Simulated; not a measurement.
# Si(111) with SiCl3 on 25 % of the top atoms and H on the rest: bands and core levels

Wanted: the XPS lines and the band structure of Si(111) with SiCl3 on 25 % of the top atoms and H on the rest.

Calculated with an electronic-structure code; DFT, PBE, plane-wave PAW, default files, scalar-relativistic.

Most raw output is cut from this account.

### Step 1. Starting point

The cell holds 35 atoms: 3 Cl, 25 Si and 7 H. Cell: a = 7.679 Å, b = 7.679 Å, c = 25.368 Å, α = 90.0°, β = 90.0°, γ = 60.0°. It derives from Si. How the cell was made: terminated face; group: SiCl3; share of top atoms: 0.25; rest: H; oxygen in back bonds: 0; lower face: H. Regions: ad, 7 atoms (1 Si, 3 Cl and 3 H); L1, 4 atoms (4 Si); L2, 4 atoms (4 Si); L3, 4 atoms (4 Si); mid, 4 atoms (4 Si); rest, 12 atoms (8 Si and 4 H). Vacuum lies along c.

### Step 2. Relaxation

The cut or typed positions aren't at rest, and spectra shift with geometry, so the relaxation comes first. 12 atoms are held to stand for the bulk. A dipole correction cancels the field between unlike faces.

Input file input.yaml:

```yaml
crystal:
  lattice:
    - [7.6791796437, 0.0, 0.0]
    - [3.8395898218, 6.6503646517, 0.0]
    - [0.0, 0.0, 25.3684769138]
  atoms:
    - { symbol: Cl, position: [5.7425e-05, 0.251710412, 0.724066998] }
    - { symbol: Cl, position: [0.748232874, 5.6001e-05, 0.724066998] }
    - { symbol: Cl, position: [0.251711836, 0.748233586, 0.724066998] }
    - { symbol: Si, position: [0.0, 0.0, 0.697076808] }
    - { symbol: H, position: [0.5, 0.0, 0.665541608] }
    - { symbol: H, position: [0.0, 0.5, 0.665541608] }
    - { symbol: H, position: [0.5, 0.5, 0.665541608] }
    - { symbol: Si, position: [0.0, 0.0, 0.611537577] }
[... 23 atom lines left out ...]
    - { symbol: H, position: [0.0, 0.0, 0.275933002] }
    - { symbol: H, position: [0.5, 0.0, 0.275933002] }
    - { symbol: H, position: [0.0, 0.5, 0.275933002] }
    - { symbol: H, position: [0.5, 0.5, 0.275933002] }
kpoints:
  mp_grid: { grid: [3, 3, 1] }
scf:
  occupations: { method: fermi_dirac, width: 0.02 }
  n_extra_bands: 25
hamiltonian:
  xc: pbe
  pseudopotentials: { kind: paw }
output:
  forces: true
  write_potential: true
  volumetric_format: []
efield:
  axis: 3
  dipole_correction: true
relax:
  f_tol: 0.03
  max_steps: 70
  constraints: [{ sites: [23, 24, 25, 26, 27, 28, 29, 30, 31, 32, 33, 34] }]
```

The run is started by

```console
dft run input.yaml --threads 4 --pin off --max-ram 11264MiB --backend cpu --events-out ev --progress --plain --runs-dir out
```

Run time: 2 min. Hardware: 4 threads of Arm Neoverse V2, shared host; peak memory 2 GiB.

The steps of the relaxation:

```
step  energy less that of the first step (eV)  largest force component (eV/Å)
   1                                   0.0000                          2.8890
   2                                  -0.7824                          1.0333
   3                                  -0.9730                          0.5323
   4                                  -0.9677                          0.8412
   5                                  -0.9968                          0.0326
   6                                  -0.9976                          0.0138
   7                                  -0.9980                          0.0273
   8                                  -1.0013                          0.0756
   9                                  -1.0047                          0.3063
  10                                  -1.0140                          0.4073
  11                                  -1.0499                          0.0566
  12                                  -1.0499                          0.0568
  13                                  -1.0649                          0.0384
  14                                  -1.0671                          0.2284
  15                                  -1.0719                          0.1621
  16                                  -1.0734                          0.0051
  17                                  -1.0734                          0.0051
```

Relaxation step 4 was tried and not accepted.

The run keeps the 3 symmetry operations that it works with, so distortions that break them were not tested.

The atoms that moved most (Å):

```
atom      dx      dy     dz  length
 Cl3  -0.946  -0.233  0.384   1.047
 Cl2   0.271   0.936  0.384   1.047
 Cl1   0.675  -0.702  0.384   1.047
 Si4   0.000   0.000  0.283   0.283
  H7   0.047   0.022  0.140   0.149
  H5  -0.004  -0.052  0.140   0.149
  H6  -0.043   0.029  0.140   0.149
 Si8   0.000   0.000  0.071   0.071
```

Numbers from this step:

- free energy: -19248.4921 eV
- Fermi energy: 0.4288 eV
- symmetry operations: 3
- gap on the k-mesh: 1.137 eV
- ionisation potential, upper face: 5.405 eV
- upper vacuum level less the lowest empty level (Kohn–Sham affinity): 4.268 eV
- ionisation potential, lower face: 4.691 eV

The relaxation ends 31 meV an atom lower, with a largest force component of 0.0051 eV/Å on the free atoms.

### Step 3. Bands by layer

This is the main run. States are solved along the surface zone's path and weighed by where they lie along the normal, since photoemission sees the top layers. The cell holds 4 small cells, so the bands are unfolded.

Input file input.yaml:

```yaml
crystal:
  lattice:
    - [7.6791796437, 0.0, 0.0]
    - [3.8395898218, 6.6503646517, 0.0]
    - [0.0, 0.0, 25.3684769138]
  atoms:
    - { symbol: Cl, position: [0.1407375124, 0.1460798262, 0.7391854858] }
    - { symbol: Cl, position: [0.7131826615, 0.1407375124, 0.7391854858] }
    - { symbol: Cl, position: [0.1460798262, 0.7131826615, 0.7391854858] }
    - { symbol: Si, position: [0.0, 0.0, 0.7082200412] }
    - { symbol: H, position: [0.5033824201, -0.0077926202, 0.6710590058] }
    - { symbol: H, position: [-0.0077926202, 0.5044102001, 0.6710590058] }
    - { symbol: H, position: [0.5044102001, 0.5033824201, 0.6710590058] }
    - { symbol: Si, position: [0.0, 0.0, 0.6143252782] }
[... 23 atom lines left out ...]
    - { symbol: H, position: [0.0, 0.0, 0.275933002] }
    - { symbol: H, position: [0.5, 0.0, 0.275933002] }
    - { symbol: H, position: [0.0, 0.5, 0.275933002] }
    - { symbol: H, position: [0.5, 0.5, 0.275933002] }
kpoints:
  mp_grid: { grid: [3, 3, 1] }
scf:
  occupations: { method: fermi_dirac, width: 0.02 }
  n_extra_bands: 39
hamiltonian:
  xc: pbe
  pseudopotentials: { kind: paw }
output:
  forces: true
  write_potential: true
  volumetric_format: []
  dos:
    projected:
      site_lists:
        adsorbate: [3, 0, 1, 2, 4, 5, 6]
        layer_1: [7, 8, 9, 10]
        layer_2: [11, 12, 13, 14]
        layer_3: [15, 16, 17, 18]
        middle: [19, 20, 21, 22]
        other_layers: [23, 24, 25, 26, 27, 28, 29, 30, 31, 32, 33, 34]
    de: 0.05
    e_range: [-30, 12]
    method: { smearing: { sigma: 0.12, scheme: gaussian } }
  eigenstates:
    kpoints:
      - [0.33333333, -0.33333333, 0.0]
      - [0.25, -0.375, 0.0]
      - [0.16666667, -0.41666667, 0.0]
      - [0.08333333, -0.45833333, 0.0]
      - [0.0, 0.5, 0.0]
      - [-0.08333333, 0.45833333, 0.0]
      # [... 29 more points ...]
      - [0.25, 0.5, 0.0]
      - [0.29166667, -0.41666667, 0.0]
    e_range: [-8.0, 6.0]
    unfold:
      supercell_matrix: [[2, 0, 0], [0, 2, 0], [0, 0, 1]]
      layers:
        axis: 3
        edges: [0.118257, 0.361459, 0.411063, 0.604055, 0.64269, 0.896859]
efield:
  axis: 3
  dipole_correction: true
```

Run time: 4.1 min. Hardware: 4 threads; peak memory 5.2 GiB.

This step gave:

```yaml
fermi_energy: 0.4234 eV
zero_of_energy: valence-band maximum
share_of_occupied_states_in_no_projected_shell: 0.0112 of the occupied states in the window
```

A(k,E), total over k along the path and E. Zero: valence-band maximum.

Values in eV⁻¹, 12 rows by 16 columns, each cell a mean:
```
2.20 2.76 3.99 4.05 3.42 3.46 2.17 2.52 4.47 2.85 2.22 1.78 1.46 1.17 2.59 2.35
0.96 1.46 2.25 3.24 3.93 4.37 5.39 5.19 3.30 2.26 1.75 1.88 2.00 2.63 2.31 0.99
2.37 2.03 1.82 1.85 2.20 3.03 3.07 3.15 2.57 1.93 2.03 1.65 1.42 2.22 1.98 2.36
0.28 0.29 0.24 0.20 0.23 0.34 0.96 0.62 0.50 1.13 1.60 2.13 2.44 1.49 0.66 0.30
0.09 0.09 0.10 0.12 0.17 0.39 1.10 0.76 0.31 0.21 0.26 0.36 0.36 0.17 0.10 0.09
0.10 0.12 0.19 0.49 1.34 2.96 4.18 3.83 2.18 1.21 0.74 0.38 0.30 0.18 0.12 0.10
0.59 0.96 1.14 2.12 2.91 2.88 1.38 2.01 3.03 2.64 2.46 2.45 2.34 1.75 0.97 0.58
2.61 2.52 3.30 2.84 2.55 1.36 0.96 1.02 1.93 2.22 2.22 2.48 2.49 2.87 2.69 2.63
3.32 3.47 2.84 2.59 1.85 1.34 1.31 1.31 1.47 2.28 2.13 1.94 2.17 2.52 3.34 3.31
1.32 0.97 1.09 1.12 0.65 0.60 0.62 0.61 0.61 0.90 1.28 0.93 0.78 0.74 0.88 1.32
0.85 1.35 1.64 1.34 1.19 1.10 1.06 1.07 1.13 1.26 1.53 1.42 0.78 0.76 0.80 0.81
1.63 1.22 1.07 0.87 0.83 0.86 0.87 0.87 0.85 0.85 0.98 1.44 1.75 1.74 1.64 1.66
```
Columns: k along the path (Å⁻¹) from 0 to 2.58; rows upwards: E (eV) from -7.14 to 5.04.

A(k,E), top over k along the path and E. Zero: valence-band maximum.

Values in eV⁻¹, 12 rows by 16 columns, each cell a mean:
```
0.50 0.45 0.45 0.46 0.53 0.65 0.67 0.65 0.63 0.47 0.40 0.34 0.31 0.32 0.42 0.49
0.28 0.32 0.34 0.34 0.34 0.36 0.38 0.38 0.34 0.33 0.34 0.41 0.42 0.43 0.36 0.29
0.30 0.27 0.24 0.21 0.20 0.22 0.24 0.24 0.20 0.18 0.21 0.20 0.21 0.23 0.26 0.30
0.04 0.05 0.04 0.03 0.03 0.04 0.06 0.05 0.05 0.06 0.08 0.12 0.14 0.12 0.08 0.04
0.02 0.02 0.02 0.02 0.02 0.02 0.03 0.03 0.02 0.02 0.02 0.02 0.02 0.02 0.02 0.02
0.02 0.02 0.03 0.05 0.08 0.11 0.12 0.12 0.09 0.05 0.04 0.03 0.03 0.03 0.02 0.02
0.08 0.11 0.14 0.16 0.20 0.20 0.17 0.18 0.20 0.19 0.17 0.16 0.16 0.14 0.11 0.08
0.72 0.69 0.66 0.62 0.57 0.59 0.58 0.59 0.57 0.60 0.67 0.68 0.62 0.65 0.70 0.72
0.84 0.83 0.82 0.82 0.83 0.80 0.82 0.81 0.82 0.81 0.75 0.76 0.84 0.85 0.84 0.84
0.25 0.26 0.29 0.30 0.29 0.30 0.31 0.31 0.30 0.31 0.32 0.31 0.30 0.28 0.25 0.25
0.54 0.54 0.55 0.55 0.52 0.48 0.46 0.47 0.50 0.54 0.55 0.52 0.50 0.51 0.52 0.54
0.08 0.11 0.12 0.12 0.14 0.16 0.16 0.16 0.15 0.14 0.13 0.13 0.12 0.11 0.10 0.08
```
Columns: k along the path (Å⁻¹) from 0 to 2.58; rows upwards: E (eV) from -7.14 to 5.04.

A(k,E), middle over k along the path and E. Zero: valence-band maximum.

Values in eV⁻¹, 12 rows by 16 columns, each cell a mean:
```
0.68 1.14 1.76 1.76 1.25 1.18 0.51 0.70 1.69 0.96 0.79 0.69 0.57 0.38 0.97 0.77
0.28 0.53 0.98 1.49 1.82 2.00 2.43 2.37 1.55 1.03 0.72 0.71 0.77 1.11 0.96 0.29
1.17 1.00 0.90 0.94 1.14 1.56 1.52 1.57 1.25 0.89 0.98 0.78 0.66 1.02 0.99 1.16
0.13 0.14 0.11 0.10 0.11 0.16 0.52 0.32 0.26 0.63 0.82 1.07 1.22 0.81 0.33 0.14
0.04 0.04 0.05 0.06 0.08 0.20 0.58 0.40 0.15 0.10 0.14 0.21 0.21 0.08 0.05 0.04
0.04 0.05 0.09 0.24 0.67 1.46 2.15 1.92 1.05 0.63 0.40 0.19 0.15 0.09 0.05 0.04
0.30 0.49 0.56 1.05 1.46 1.52 0.73 1.10 1.60 1.33 1.18 1.17 1.13 0.90 0.49 0.29
1.12 1.06 1.42 1.20 1.03 0.43 0.19 0.22 0.73 0.84 0.95 1.12 1.14 1.20 1.12 1.14
0.96 1.12 0.90 0.83 0.58 0.28 0.25 0.25 0.36 0.75 0.54 0.45 0.54 0.76 1.11 0.96
0.64 0.39 0.49 0.54 0.18 0.14 0.14 0.14 0.14 0.36 0.58 0.26 0.18 0.18 0.32 0.64
0.19 0.52 0.57 0.31 0.24 0.21 0.20 0.20 0.22 0.27 0.47 0.53 0.16 0.15 0.16 0.16
0.95 0.58 0.46 0.35 0.31 0.32 0.32 0.32 0.31 0.32 0.41 0.66 0.94 0.95 0.93 0.99
```
Columns: k along the path (Å⁻¹) from 0 to 2.58; rows upwards: E (eV) from -7.14 to 5.04.

A(k,E), bottom over k along the path and E. Zero: valence-band maximum.

Ten even steps from '0' (0.01 eV⁻¹) to '9' (1.92 eV⁻¹), each cell a mean:
```
322344455522222365332111012333
222355554474336864332222112322
111123445568997422212222233211
001111124444444321111111123100
221112222333233322121100121122
011000000001221112223333311110
000000000000000000111122110000
000000000000000000000000000000
000000000000110000000000000000
000000000124553210000000000000
000000012345445322110000000000
000011123332113333332222100000
011101332210000221122333321110
211134322100000122111111222112
222332132100000012211111123222
444323311101111111222111122444
433321110000000001112333333334
000000000000000000010000000000
000010111111111111101000000000
000111100011111100111100000000
111111111111111111111122222211
010111000000000000001111110000
```
Columns: k along the path (Å⁻¹) from 0 to 2.58; rows upwards: E (eV) from -7.14 to 5.04.

Peaks of A(k,E) at the labelled points: for each region the eleven nearest the zero at most, each over 6 % of that point's highest, less those above the energy where the solved bands run out; weight and spread sum the levels within three half widths or 0.3 eV, so near peaks share levels. Peaks of the spectral function, the first 40 of 127 rows:

```
point  weight on  E (eV)  A (1/eV)  weight near the peak  rms spread of levels (eV)
    K      total   -6.58     4.304                 2.026                      0.022
    K      total   -5.52     1.409                 0.676                      0.069
    K      total   -4.36     2.817                 3.031                      0.204
    K      total   -3.96     4.793                 4.262                      0.268
    K      total   -3.64     3.804                 3.816                      0.247
    K      total   -3.06     2.723                 1.292                      0.133
    K      total   -2.28     4.656                 2.693                      0.143
    K      total    2.38     4.681                 2.954                      0.122
    K      total     3.5     1.232                 0.669                      0.178
    K      total    4.46      3.15                 2.487                      0.208
    K        top   -6.48     0.135                 0.052                      0.072
    K        top   -5.52     1.192                 0.655                      0.069
    K        top   -4.36     0.352                 0.271                      0.226
    K        top   -3.62     1.324                 0.836                      0.176
    K        top   -3.04     1.198                 0.854                      0.224
    K        top    -2.6     1.066                 0.941                      0.267
    K        top    2.38     0.645                 0.349                      0.101
    K        top     3.5     0.422                 0.261                      0.181
    K        top    4.46     0.723                  0.56                      0.213
    K     middle   -6.58     2.643                 1.249                      0.016
    K     middle   -4.36     1.597                  1.27                      0.191
    K     middle   -4.02     1.599                 1.495                      0.271
    K     middle   -3.62     0.864                 1.045                      0.289
    K     middle   -3.06     0.822                 0.389                      0.121
    K     middle   -2.28     2.535                 1.331                      0.113
    K     middle    2.38     2.329                 1.479                      0.122
    K     middle     3.5     0.307                 0.141                      0.178
    K     middle    4.46     0.943                 0.753                      0.206
    K     middle    4.88     0.737                 0.584                      0.176
    K     bottom   -6.56     0.811                 0.378                      0.003
    K     bottom   -4.34     0.489                 0.795                      0.175
    K     bottom   -3.92     1.526                 0.951                      0.146
    K     bottom   -3.64     0.988                 1.101                      0.249
    K     bottom   -3.22     0.569                 0.539                      0.238
    K     bottom   -2.26     0.755                 0.362                      0.084
    K     bottom     2.4     0.721                  0.48                      0.125
    K     bottom    3.52     0.284                 0.154                      0.174
    K     bottom    4.46     0.827                 0.654                      0.208
    K     bottom    4.88     0.627                 0.491                      0.179
    Γ      total   -3.92     0.957                 0.826                      0.194
```

The DOS has structure finer than the step of the table below, so its rows give means over 1 eV, whole bins alone (the curve runs from -18.5 to 4.79 eV). Peaks (eV: height): total -6.5: 31.4, -4.0: 28.4, 3.5: 28.6, 4.3: 38.6; Si 3p -4.0: 19.0, -2.2: 23.6, -1.6: 23.6, 4.3: 21.0; Si 3s -10.6: 8.73, -9.5: 8.51, -9.0: 11.1, -6.5: 12.6; Cl 3p -5.5: 11.6, -3.6: 9.09, -2.9: 7.95; H 1s -6.5: 2.31, -5.5: 2.27, -4.0: 3.89, 3.5: 1.76.

Table of DOS by E, zero at the valence-band maximum; means over each step; values in states/eV/cell:

```
E (eV)   total    Si 3p   Si 3s    Cl 3p     H 1s    Cl 3s
   -18       0        0       0        0        0        0
   -17    1.87   0.0750   0.305   0.0535  0.00251     1.43
   -16    4.11    0.437  0.0209   0.0194  0.00403     3.62
   -15  0.0135  0.00146       0   5.4e-5   1.1e-5   0.0119
   -14       0        0       0        0        0        0
   -13       0        0       0        0        0        0
   -12   0.150  0.00768   0.138   4.8e-5  0.00329   6.8e-5
   -11    3.92    0.735    3.04  0.00324    0.110  0.00468
   -10    7.14     1.81    4.99   0.0221    0.244   0.0198
    -9    9.41     2.47    6.12    0.253    0.392    0.112
    -8    5.96     1.53    3.29    0.506    0.417    0.175
    -7    8.43     3.64    3.86    0.139    0.668   0.0256
    -6    11.3     4.86    3.51     1.86    0.862    0.103
    -5    5.30     2.04   0.959     1.60    0.534   0.0826
    -4    18.0     9.94    1.27     4.60     1.99   0.0102
    -3    21.8     13.5   0.901     6.07     1.11  0.00433
    -2    19.8     17.5   0.686    0.785    0.571  0.00268
    -1    8.80     8.03   0.146    0.119    0.357  0.00167
     0    1.87     1.82  1.7e-4  0.00158   2.1e-5   7.9e-5
     1    2.03     1.15   0.561  0.00608   0.0372   4.1e-4
     2    11.7     6.28    3.17    0.161    0.322   0.0188
     3    19.5     11.0    3.57    0.415    0.806   0.0692
     4    27.2     15.1    3.06    0.495    0.951    0.105
```

Simulated valence spectra by photon energy, shown to 13 eV, since a deeper line would dwarf them at some energies; the 100 % can be that line's tail at the edge; this run's widths, added to any smearing of the DOS itself: Gaussian 0.1 eV, Lorentzian 0.05 eV. Intensity against binding energy, zero at the valence-band maximum; values in % of the maximum within 13 eV:

```
binding energy (eV)  21.2 eV  40.8 eV  600 eV  1486.7 eV  9251.7 eV
               -1.0   0.0811    0.121   0.118      0.122     0.0687
               -0.5    0.111    0.184   0.179      0.179     0.0912
                0.0    0.381     1.50    1.61       1.50      0.424
                0.5    0.920     4.28    4.35       3.98       1.05
                1.0     6.24     19.7    14.8       14.1       5.13
                1.5     7.16     21.7    18.3       18.3       8.51
                2.0     7.22     17.9    18.1       18.1       8.60
                2.5     43.4     48.4    47.3       43.4       16.4
                3.0     78.0     58.3    75.7       67.5       22.8
                3.5     62.5     57.6    58.8       54.5       22.8
                4.0     51.2     60.0    50.5       48.2       21.4
                4.5     16.3     18.9    18.5       19.4       12.7
                5.0     5.64     11.0    9.41       13.5       14.6
                5.5     97.0     96.4    96.9       96.8       57.2
                6.0     5.84     14.3    14.7       23.6       28.7
                6.5     13.1     43.5    43.8       74.9       96.3
                7.0     1.37     3.78    3.90       6.63       8.50
                7.5     3.88     12.2    10.4       17.6       22.2
                8.0     10.1     21.3    24.7       39.2       47.8
                8.5     13.0     34.2    36.1       58.0       70.4
                9.0     7.73     33.4    37.7       70.1       96.4
                9.5     2.98     16.6    25.8       50.9       72.5
               10.0     2.18     12.4    15.3       29.7       42.2
               10.5     1.95     11.9    17.4       34.7       50.0
               11.0    0.454     2.82    4.13       8.36       12.2
               11.5        -     1.77    3.03       6.31       9.34
               12.0        -    0.184   0.242      0.447      0.613
               12.5        -    0.135   0.161      0.283      0.374
```

(Continued in part 2 of 3.)

[Logs are printed without paths, hosts, clocks, repeated set-up lines and the standing remarks that a program may print on its own settings, such as how far it seeks lower states.]

[Hosts, paths, dates, database ids (printed as entryN), source tags and the programs' standing remarks are cut or masked in the printed files.]

[Maps of the electrostatic potential energy from the program leave out the sawtooth potential of an applied field or a dipole correction, so their vacuum need not be flat; work functions include it.]
